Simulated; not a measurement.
**SiCl3 (built on the sites of a database entry of SnI3): following an unstable mode**

Aim: this structure of SiCl3 (built on the sites of a database entry of SnI3) is to be tested for unstable modes, and one is followed downhill.

Main program and level: unnamed code; DFT PBE, scalar-relativistic, plane waves, norm-conserving pseudopotentials.

The structure was built from a prototype and need not be the compound's stable phase.

### Step 1. Set-up

It takes space group Pm-3m (No. 221, cubic). Conventional cell: a = 4.735 Å, b = 4.735 Å, c = 4.735 Å, α = 90.00°, β = 90.00°, γ = 90.00°. Nearest to Si lie 6 Cl at 2.37 Å. Cl has 2 Si at 2.37 Å nearest. Farther neighbours and most contacts between anions are not listed.

As a file:

```cif
data_structure
_symmetry_space_group_name_H-M 'P 1'
_symmetry_Int_Tables_number 1
_cell_length_a 4.7349
_cell_length_b 4.7349
_cell_length_c 4.7349
_cell_angle_alpha 90.000
_cell_angle_beta 90.000
_cell_angle_gamma 90.000
_cell_volume 106.16
loop_
_atom_site_label
_atom_site_type_symbol
_atom_site_fract_x
_atom_site_fract_y
_atom_site_fract_z
_atom_site_occupancy
Si1 Si 0.00000 0.00000 0.00000 1
Cl2 Cl 0.50000 0.00000 0.00000 1
Cl3 Cl 0.00000 0.00000 0.50000 1
Cl4 Cl 0.00000 0.50000 0.00000 1
```

### Step 2. The dispersion

The cell comes from relaxations at this level that are not shown. Stability and thermal properties need the whole zone. Linear response on a 2×2×2 q mesh gives force constants as far as a supercell of that size would.

input.yaml

```yaml
crystal:
  lattice:
    - [4.7349396865, 0.0, 0.0]
    - [0.0, 4.7349396865, 0.0]
    - [0.0, 0.0, 4.7349396865]
  atoms:
    - { symbol: Si, position: [0.0, 0.0, 0.0] }
    - { symbol: Cl, position: [0.5, 0.0, 0.0] }
    - { symbol: Cl, position: [0.0, 0.0, 0.5] }
    - { symbol: Cl, position: [0.0, 0.5, 0.0] }
kpoints:
  mp_grid: { grid: [10, 10, 10] }
hamiltonian:
  xc: pbe
  pseudopotentials: { kind: nc }
scf:
  occupations: { method: methfessel_paxton, width: 0.2 }
output:
  eigenvalues: true
phonons:
  method: dfpt
  qmesh: [2, 2, 2]
  temperatures: { t_max: 1000, t_step: 50 }
  qpath:
    path:
      - [[0.0, 0.0, 0.0], [0.0, 0.5, 0.0], [0.5, 0.5, 0.0], [0.0, 0.0, 0.0], [0.5, 0.5, 0.5], [0.0, 0.5, 0.0]]
      - [[0.5, 0.5, 0.5], [0.5, 0.5, 0.0]]
    npoints: 10
```

The run is started by

```
$ dft run input.yaml --threads 4 --pin off --max-ram 14336MiB --backend cpu --events-out ev --progress --plain --runs-dir out
```

Numbers of over 12 decimals in the logs are rounded to 6 here.

The log of the run:

```text
Engine: dft, aarch64-unknown-linux-gnu
Pseudopotentials: kind: nc
Pseudopotential: Si, nc, valence charge 4, recommended cutoff 489.804952 eV (normal), Si.nc.paw
Pseudopotential: Cl, nc, valence charge 7, recommended cutoff 789.130201 eV (normal), Cl.nc.paw (PseudoDojo's, or run here from an input of PseudoDojo's: the run reads no file of this project's for it)
Functional definition: PBE
  parameter kappa = 0.804
  parameter beta = 0.066725
  exchange = pbe_x(kappa = kappa, mu = beta*pi^2/3)
  correlation = pbe_c(beta = beta)
Crystal: 4 atoms, lattice volume = 106.156 Å³
Basis set: ecut = 789.130201 eV, 5377 PW (Γ), exchange–correlation on 90×90×90 points (8 copies of the dense FFT grid, shifted against one another)
Bands: 17, of which v1, the nominal top of the filled ones, is band 13 counted from 1 (12 counted from 0)
Symmetry: 48 space group operations
k-points: 56 of 1000
Non-local potential: Si, projectors of the file, l = 0: 2, l = 1: 2, l = 2: 2
Non-local potential: Cl, projectors of the file, l = 0: 2, l = 1: 2, l = 2: 2
Initial density: superposition of atomic densities (chi_scale 0.1, normalization cell, long waves kept (reshape's long-wave potential 0.02 eV rms))
Initial wavefunctions: pseudopotential atomic-orbital guess
Functional: x = pbe(κ = 0.804, μ = 0.219515), c = pbe(β = 0.066725)
SCF iter   1: F=—  HF=-1456.343293 eV  |F-HF|=—  |Δ(HF+E_count)|=         —  Δρ=2.07e-2  dr2=4.44e-1  ethr=3.10e-3  ⟨swp⟩=8.9  Hψ=6651  notcnv=0
preconditioner: auto → Resta (q_TF=auto, 2.144 Å⁻¹)  ε∞=3.4  [insulator: Δε(μ)=0.179 eV  Ē_g=11.630 eV  σ=0.200 eV  W_gap=0.52  n_scr=18 (ndim 8)  ℏωp=18.0 eV  f_vac=0.143  D(μ)=0.53/eV (n_scr^D=0)  ε∞_Penn≈3.4]
SCF iter   2: F=—  HF=-1456.248477 eV  |F-HF|=—  |Δ(HF+E_count)|=   9.48e-2  S|Δr|=    0.00e0  Δρ=1.01e-2  dr2=6.69e-2  ethr=1.77e-3  ⟨swp⟩=2.8  Hψ=1855  notcnv=0
preconditioner: auto → none  [metal: Δε(μ)=0.064 eV  Ē_g=11.456 eV  σ=0.200 eV  W_gap=0.27  n_scr=18 (ndim 8)  ℏωp=18.0 eV  f_vac=0.152  D(μ)=0.55/eV (n_scr^D=0)]
SCF iter   3: F=—  HF=-1456.247313 eV  |F-HF|=—  |Δ(HF+E_count)|=   1.16e-3  S|Δr|=    0.00e0  Δρ=2.00e-3  dr2=3.42e-3  ethr=2.67e-4  ⟨swp⟩=2.5  Hψ=1586  notcnv=0
SCF iter   4: F=—  HF=-1456.247741 eV  |F-HF|=—  |Δ(HF+E_count)|=   4.27e-4  S|Δr|=    0.00e0  Δρ=2.54e-4  dr2=4.06e-5  ethr=1.37e-5  ⟨swp⟩=2.1  Hψ=1541  notcnv=0
SCF iter   5: F=—  HF=-1456.247792 eV  |F-HF|=—  |Δ(HF+E_count)|=   5.14e-5  S|Δr|=    0.00e0  Δρ=6.77e-5  dr2=2.50e-6  ethr=1.62e-7  ⟨swp⟩=2.4  Hψ=1642  notcnv=0
SCF iter   6: F=—  HF=-1456.247772 eV  |F-HF|=—  |Δ(HF+E_count)|=   2.05e-5  S|Δr|=    0.00e0  Δρ=3.06e-6  dr2=7.80e-9  ethr=9.99e-9  ⟨swp⟩=2.2  Hψ=1529  notcnv=0  defer=10
SCF iter   7: F=—  HF=-1456.247772 eV  |F-HF|=—  |Δ(HF+E_count)|=   7.40e-9  S|Δr|=    0.00e0  Δρ=8.32e-7  dr2=7.69e-10  ethr=3.12e-11  ⟨swp⟩=2.6  Hψ=1692  notcnv=0  defer=11
SCF iter   8: F=—  HF=-1456.247772 eV  |F-HF|=—  |Δ(HF+E_count)|=  7.28e-11  S|Δr|=    0.00e0  Δρ=8.68e-8  dr2=1.14e-11  ethr=3.08e-12  ⟨swp⟩=2.4  Hψ=1640  notcnv=0  defer=11
SCF iter   9: F=-1456.247772 eV  HF=-1456.247772 eV  |F-HF|=2.27e-13  |Δ(HF+E_count)|=  4.55e-13  S|Δr|=    0.00e0  Δρ=1.73e-8  dr2=4.22e-13  ethr=1.00e-12  ⟨swp⟩=10.4  Hψ=6122  notcnv=0
SCF 1 converged in 9 iterations: F = -1456.247772 eV  dr2 = 4.22e-13
phonons: the bands overlap, so this run is a metal and interpolates without the dipole-dipole term. If the crystal is really an insulator or semiconductor, its LO-TO splitting is missing
NSCF: frozen V_eff on 56 k-points
WARN: eigensolver did not converge in 4 slots of this pass, the one above among them; of largest residual over every band (k=25): 1 band(s) unlocked (lowest unlocked band 16, counted from 0; max residual 5.93e-2 eV among the unlocked bands, 5.93e-2 eV over every band); of lowest unlocked band (k=5): band 16
NSCF: frozen V_eff on 216 k-points
DFPT response loops at q = (0, 0, 0) (fractional): preconditioner auto → none (partly filled bands, converged f_vac=0.166); β = 0.50; Broyden in place of MSR1
NSCF: frozen V_eff on 432 k-points
DFPT response loops at q = (0, 0, -0.5) (fractional): mixed as the last ones told, above
NSCF: frozen V_eff on 432 k-points
DFPT response loops at q = (0, -0.5, -0.5) (fractional): mixed as the last ones told, above
NSCF: frozen V_eff on 432 k-points
DFPT response loops at q = (-0.5, -0.5, -0.5) (fractional): mixed as the last ones told, above
SCF converged after 9 iterations
Stability not checked: this state was not tested for a lower state beside it, because cold or Methfessel-Paxton smearing, or corrected tetrahedra, fill the levels in a way that the test cannot read (fill_not_monotonic; see scf.lower_state_search)
Free energy (F): -1456.247772 eV
Harris-Foulkes:  -1456.247772 eV  (|F-HF|=2.27e-13)
Internal energy: -1456.251098 eV  (E = F + TS)
E sigma→0 (E₀):  -1456.248603 eV
Entropy (-TS):   0.003326 eV (0.832 meV/atom)
Fermi energy:    2.208242 eV
--- Per-component energies (eV) ---
  E_band       = -104.240890
  E_kinetic    = 495.764640
  E_local      = -1078.907841  (includes V_loc(G=0)·N_el)
  E_nonlocal   = 201.003228
  E_hartree    = 321.116497
  E_xc         = -407.071758
  E_vxc        = -364.333912  (∫ρ·V_xc dr)
  E_ewald      = -988.155865
  E_smearing   = 0.003326  (= −TS)
  E_closure    = -0.000000  (closes the sum)
  Σ components = -1456.247772   (vs F -1456.247772, Δ=0.00e0)
--- Band table (eV; the first three rows and the last of 56) ---
  k-point 0: bands = [... 9 lower, 0.1529, 0.2364, 0.2364, 0.2364, 7.6351, 8.3154, 8.3154, 8.3154]
  k-point 1: bands = [... 9 lower, 0.1330, 0.2171, 0.2171, 0.2708, 7.7575, 8.3358, 8.4505, 8.4505]
  k-point 2: bands = [... 9 lower, 0.0815, 0.2083, 0.2083, 0.4568, 8.0896, 8.3908, 8.6582, 8.8154]
  k-point 55: bands = [... 9 lower, 1.0673, 1.0673, 1.0673, 4.1168, 4.1168, 4.1168, 6.3148, 8.3704]
--- Phonons (Γ-DFPT): 3 representative perturbations + reference (Σ response iterations 7) ---
  ASR residual: 4.292e-5 → 0.000e0 eV/Å²; symmetrization residual: 1.095e-6 eV/Å²
  ASR residual per site (eV/Å²): 4.29e-5 2.37e-5 2.37e-5 2.37e-5
  Γ frequencies (cm⁻¹): -258.25 -258.25 -258.25 0.00 0.00 0.00 89.29 89.29 89.29 188.42 188.42 188.42
--- Phonons (arbitrary-q DFPT): 4 irreducible q on the 2×2×2 mesh ---
  q = [0.0000, 0.0000, 0.0000] (star 1, of the zone-centre solve; hermiticity 4.31e-7, symmetrization 1.07e-14): -258.25 -258.25 -258.25 -0.00 0.00 0.00 89.29 89.29 89.29 188.42 188.42 188.42
  q = [0.0000, 0.0000, -0.5000] (star 3, 7 solved perturbations in 1332 linear systems a pass and spin channel, the states on 216 of 1000 k-point pairs; hermiticity 3.23e-7, symmetrization 4.34e-14, the responses' own estimated error 7.6e-5 eV/Å²): -252.59 -252.59 63.09 63.69 63.69 101.89 101.89 111.54 127.77 176.81 176.81 300.35
  q = [0.0000, -0.5000, -0.5000] (star 3, 7 solved perturbations in 1332 linear systems a pass and spin channel, the states on 216 of 1000 k-point pairs; hermiticity 1.62e-7, symmetrization 3.53e-14, the responses' own estimated error 7.7e-5 eV/Å²): -247.34 -48.08 43.00 96.87 96.87 100.74 100.74 137.36 141.68 162.34 318.69 318.69
  q = [-0.5000, -0.5000, -0.5000] (star 1, 3 solved perturbations in 468 linear systems a pass and spin channel, the states on 216 of 1000 k-point pairs; hermiticity 2.18e-13, symmetrization 1.05e-13, the responses' own estimated error 7.3e-5 eV/Å²): -241.28 -49.66 -49.66 -49.66 123.23 123.23 130.72 130.72 130.72 327.34 327.34 327.34
  sum rule: each row above includes the acoustic sum rule's correction from the zone centre's row sums; it moved no ω² by more than (0.64 cm⁻¹)²
  mesh force constants: q→R imaginary residual 8.37e-47; ASR residual 4.292e-5 → 0.000e0 eV/Å²; symmetrization residual 7.994e-15 eV/Å²
  interpolated dispersion: 62 rows × 12 modes
  density of states and harmonic sums: on the 14×14×14 q-mesh, interpolated from the force constants of a 2×2×2 supercell (no non-analytic term)
  largest difference from the sums on the solved wave vectors: F 4.73e-2 eV, S 4.92e-5 and C_V 1.10e-5 eV/K
  zero-point energy: 0.080869 eV/cell   skipped modes (ω ≤ 0): 336, of them read as no rigid motion or as one in doubt: 333 (2.722e0 modes/cell left out, lowest -258.25 cm⁻¹)   left out of the sums: 2.27e-1 of the cell's modes: C_V's classical limit lies that fraction below 3 k_B per atom; for a crystal, a wire or a layer, F and S can be off by more, and a phonons.interpolated_qmesh denser along its periods is the remedy for the sampling
```

It took 4.6 min on 4 threads of Arm Neoverse V1, shared host; peak memory 2.2 GiB.

Numbers from this step:

```
volume per atom                                         : 26.54 Å³
gap on the k-mesh                                       : 0 eV
sum-rule residual before enforcement                    : 4.29e-5 eV/Å²
lowest frequency on the path                            : -258.2 cm⁻¹
point group                                             : m-3m
highest frequency on the path or at a solved wavevector : 327.3 cm⁻¹
highest optical mode at the zone centre (no LO-TO term) : 188.4 cm⁻¹
lowest optical zone-centre mode                         : -258.2 cm⁻¹
lowest mode on the q mesh (acoustic modes at Γ apart)   : -258.2 cm⁻¹
```

Frequencies (cm⁻¹) solved at each irreducible wavevector; negative means imaginary. Frequencies by wavevector, by row:

| q in reciprocal lattice units | star | mode 1 | mode 2 | mode 3 | mode 4 | mode 10 | mode 11 | mode 12 |
| --- | --- | --- | --- | --- | --- | --- | --- | --- |
| 0 0 0 | 1 | -258.2 | -258.2 | -258.2 | 0 | 188.4 | 188.4 | 188.4 |
| 0 0 -0.5 | 3 | -252.6 | -252.6 | 63.1 | 63.7 | 176.8 | 176.8 | 300.4 |
| 0 -0.5 -0.5 | 3 | -247.3 | -48.1 | 43 | 96.9 | 162.3 | 318.7 | 318.7 |
| -0.5 -0.5 -0.5 | 1 | -241.3 | -49.7 | -49.7 | -49.7 | 327.3 | 327.3 | 327.3 |

Interpolated from a 2×2×2 q mesh. Phonon branches along the path, in cm⁻¹:

| point | branch 1 | branch 2 | branch 3 | branch 4 | branch 9 | branch 10 | branch 11 | branch 12 |
| --- | --- | --- | --- | --- | --- | --- | --- | --- |
| Γ | -258 | -258 | -258 | 0 | 89 | 188 | 188 | 188 |
| halfway | -255 | -255 | -121 | 48 | 135 | 183 | 183 | 201 |
| X | -253 | -253 | 63 | 64 | 128 | 177 | 177 | 300 |
| halfway | -250 | -119 | 24 | 84 | 132 | 170 | 213 | 310 |
| M | -247 | -48 | 43 | 97 | 142 | 162 | 319 | 319 |
| halfway | -253 | -127 | -111 | 58 | 139 | 177 | 202 | 210 |
| Γ | -258 | -258 | -258 | 0 | 89 | 188 | 188 | 188 |
| halfway | -158 | -103 | -103 | 50 | 137 | 200 | 217 | 217 |
| R | -241 | -50 | -50 | -50 | 131 | 327 | 327 | 327 |
| halfway | -171 | -92 | 14 | 49 | 132 | 212 | 224 | 316 |
| X | -253 | -253 | 63 | 64 | 128 | 177 | 177 | 300 |
| jump to R | -241 | -50 | -50 | -50 | 131 | 327 | 327 | 327 |
| halfway | -197 | -49 | 40 | 40 | 136 | 224 | 323 | 323 |
| M | -247 | -48 | 43 | 97 | 142 | 162 | 319 | 319 |

Symmetry leaves 4 wavevectors to solve. The lowest mode among them, the acoustic zeros apart, lies at Γ and is imaginary, 258.2i cm⁻¹, so the energy falls along it.

### Step 3. The mode frozen in, largest atomic shift 0 Å

The mode followed lies at q = (0, 0, -0.5) with frequency 252.6i cm⁻¹ and is 2-fold degenerate, one of the unstable modes though not the softest. At small amplitude the distorted cell has space group no. 51 by a symmetry search on the positions. The undistorted cell that holds it gives the zero of energy on the same k mesh.

System of this step: SiCl3 (built on the sites of a database entry of SnI3). It takes space group Pm-3m (No. 221, cubic). Conventional cell: a = 4.735 Å, b = 4.735 Å, c = 4.735 Å, α = 90.00°, β = 90.00°, γ = 90.00°. Si has 6 Cl at 2.37 Å nearest. Cl has 2 Si at 2.37 Å nearest. Cl has 2 Si at 2.37 Å nearest. Farther neighbours and most contacts between anions are not listed.

input.yaml

```yaml
crystal:
  lattice:
    - [4.7349396865, 0.0, 0.0]
    - [0.0, 4.7349396865, 0.0]
    - [0.0, 0.0, 9.469879373]
  atoms:
    - { symbol: Si, position: [0.0, 0.0, 0.0] }
    - { symbol: Si, position: [0.0, 0.0, 0.5] }
    - { symbol: Cl, position: [0.5, 0.0, 0.0] }
    - { symbol: Cl, position: [0.5, 0.0, 0.5] }
    - { symbol: Cl, position: [0.0, 0.0, 0.25] }
    - { symbol: Cl, position: [0.0, 0.0, 0.75] }
    - { symbol: Cl, position: [0.0, 0.5, 0.0] }
    - { symbol: Cl, position: [0.0, 0.5, 0.5] }
kpoints:
  mp_grid: { grid: [8, 8, 4] }
hamiltonian:
  xc: pbe
  pseudopotentials: { kind: nc }
scf:
  occupations: { method: methfessel_paxton, width: 0.2 }
output:
  forces: true
  stress: true
  eigenvalues: true
```

The log of the run:

```text
[...]
Crystal: 8 atoms, lattice volume = 212.311 Å³
Basis set: ecut = 789.130201 eV, 10735 PW (Γ), exchange–correlation on 90×90×180 points (8 copies of the dense FFT grid, shifted against one another)
Bands: 33, of which v1, the nominal top of the filled ones, is band 25 counted from 1 (24 counted from 0)
Symmetry: 32 space group operations
[...]
k-points: 45 of 256
[...]
k-point 0: bands = [... 21 lower, 0.2143, 0.2354, 0.2354, 0.2354, 2.0852, 5.4211, 7.6350, 8.3150, ... 4 higher]
  k-point 1: bands = [... 21 lower, 0.2119, 0.2121, 0.2121, 0.2953, 1.5008, 6.2463, 7.8242, 8.3463, ... 4 higher]
  k-point 2: bands = [... 21 lower, 0.2080, 0.2080, 0.2080, 0.6637, 0.6637, 7.8837, 7.8837, 8.3720, ... 4 higher]
  k-point 44: bands = [... 21 lower, 0.5390, 1.0623, 1.0623, 4.1236, 4.1236, 4.5055, 4.5055, 4.5055, ... 4 higher]
[key lines of the parts left out:]
SCF converged after 7 iterations
Free energy (F): -2912.487224 eV
Fermi energy:    2.134526 eV
P = ⅓ Tr σ = -0.0000 GPa (-0.000 kbar)
```

Run time: 12 s. Hardware: 4 threads; peak memory 1.1 GiB; 49 s of CPU time.

Numbers from this step:

```yaml
pressure: -3.78e-5 GPa
energy_from_the_undistorted_cell: 0 meV/atom
```

The run ends at a pressure of 0.00 GPa.

### Step 4. The mode frozen in, largest atomic shift 0.22 Å

The atoms are moved along the unstable eigenvector, the largest shift by 0.22 Å, with the cell fixed.

input.yaml, the sections that differ from step 3:

```yaml
crystal:
  lattice:
    - [4.7349396865, 0.0, 0.0]
    - [0.0, 4.7349396865, 0.0]
    - [0.0, 0.0, 9.469879373]
  atoms:
    - { symbol: Si, position: [-0.046463105, 0.0, 0.0] }
    - { symbol: Si, position: [0.046463105, 0.0, 0.5] }
    - { symbol: Cl, position: [0.5220452051, 0.0, 0.0] }
    - { symbol: Cl, position: [0.4779547949, 0.0, 0.5] }
    - { symbol: Cl, position: [0.0, 0.0, 0.25] }
    - { symbol: Cl, position: [0.0, 0.0, 0.75] }
    - { symbol: Cl, position: [0.0091714962, 0.5, 0.0] }
    - { symbol: Cl, position: [-0.0091714962, 0.5, 0.5] }
# kpoints, hamiltonian, scf, output: as in step 3
```

The log of the run:

```text
[...]
Crystal: 8 atoms, lattice volume = 212.311 Å³
Basis set: ecut = 789.130201 eV, 10735 PW (Γ), exchange–correlation on 90×90×180 points (8 copies of the dense FFT grid, shifted against one another)
Bands: 33, of which v1, the nominal top of the filled ones, is band 25 counted from 1 (24 counted from 0)
Symmetry: 8 space group operations
[...]
k-points: 75 of 256
[...]
k-point 0: bands = [... 21 lower, 0.1774, 0.1822, 0.2920, 0.3029, 2.4381, 5.4895, 7.5693, 7.9399, ... 4 higher]
  k-point 1: bands = [... 21 lower, 0.1675, 0.1751, 0.2011, 0.3917, 1.8452, 6.2465, 7.7576, 7.9632, ... 4 higher]
  k-point 2: bands = [... 21 lower, 0.0196, 0.1656, 0.1656, 0.9158, 0.9158, 7.6672, 7.6672, 8.0247, ... 4 higher]
  k-point 74: bands = [... 21 lower, 0.6281, 0.9358, 0.9358, 3.9530, 3.9530, 4.7607, 4.7607, 5.5598, ... 4 higher]
[key lines of the parts left out:]
SCF converged after 7 iterations
Free energy (F): -2912.668816 eV
Fermi energy:    2.351014 eV
P = ⅓ Tr σ = 2.0692 GPa (20.692 kbar)
```

Elapsed: 22 s, on 4 threads; peak memory 1.3 GiB; 87 s of CPU time.

This step gave:

```yaml
pressure: 2.069 GPa
energy_from_the_undistorted_cell: -22.71 meV/atom
```

The energy, extrapolated to zero smearing, is -22.71 meV/atom against the undistorted cell.

The run ends at a pressure of 2.07 GPa, with forces up to 0.60 eV/Å.

### Step 5. Energy along the mode, all amplitudes (two of the runs are shown above)

An imaginary frequency means negative curvature, so the energy should fall and then rise again as anharmonic terms take over.

This step gave:

* depth at the lowest point sampled: 22.71 meV/atom
* largest atomic shift at that point: 0.22 Å

The energy from the parent by largest atomic shift:

| largest atomic shift (Å) | energy from the parent (meV/atom) |
| --- | --- |
| 0.000 | 0 |
| 0.040 | -1.71 |
| 0.080 | -6.53 |
| 0.140 | -17.0 |
| 0.220 | -22.7 |
| 0.320 | 31.1 |

Displacement at unit largest shift by atom:

| atom | x (Å) | y (Å) | z (Å) | size |
| --- | --- | --- | --- | --- |
| Si1 | -1.00 | 0.00 | 0.00 | 1.00 |
| Si2 | 1.00 | 0.00 | 0.00 | 1.00 |
| Cl3 | 0.47 | 0.00 | 0.00 | 0.47 |
| Cl4 | -0.47 | 0.00 | 0.00 | 0.47 |
| Cl5 | 0.00 | 0.00 | 0.00 | 0.00 |
| Cl6 | 0.00 | 0.00 | 0.00 | 0.00 |
| Cl7 | 0.20 | 0.00 | 0.00 | 0.20 |
| Cl8 | -0.20 | 0.00 | 0.00 | 0.20 |

The lowest of the steps tried is at 0.22 Å, 22.7 meV/atom below the parent; the bottom of the well need not coincide with a step.

(Part 1 of 3 ends here.)

[Logs are printed without paths, hosts, clocks, repeated set-up lines and the standing remarks that a program may print on its own settings, such as how far it seeks lower states.]

[Hosts, paths, dates, database ids (printed as entryN), source tags and the programs' standing remarks are cut or masked in the printed files.]
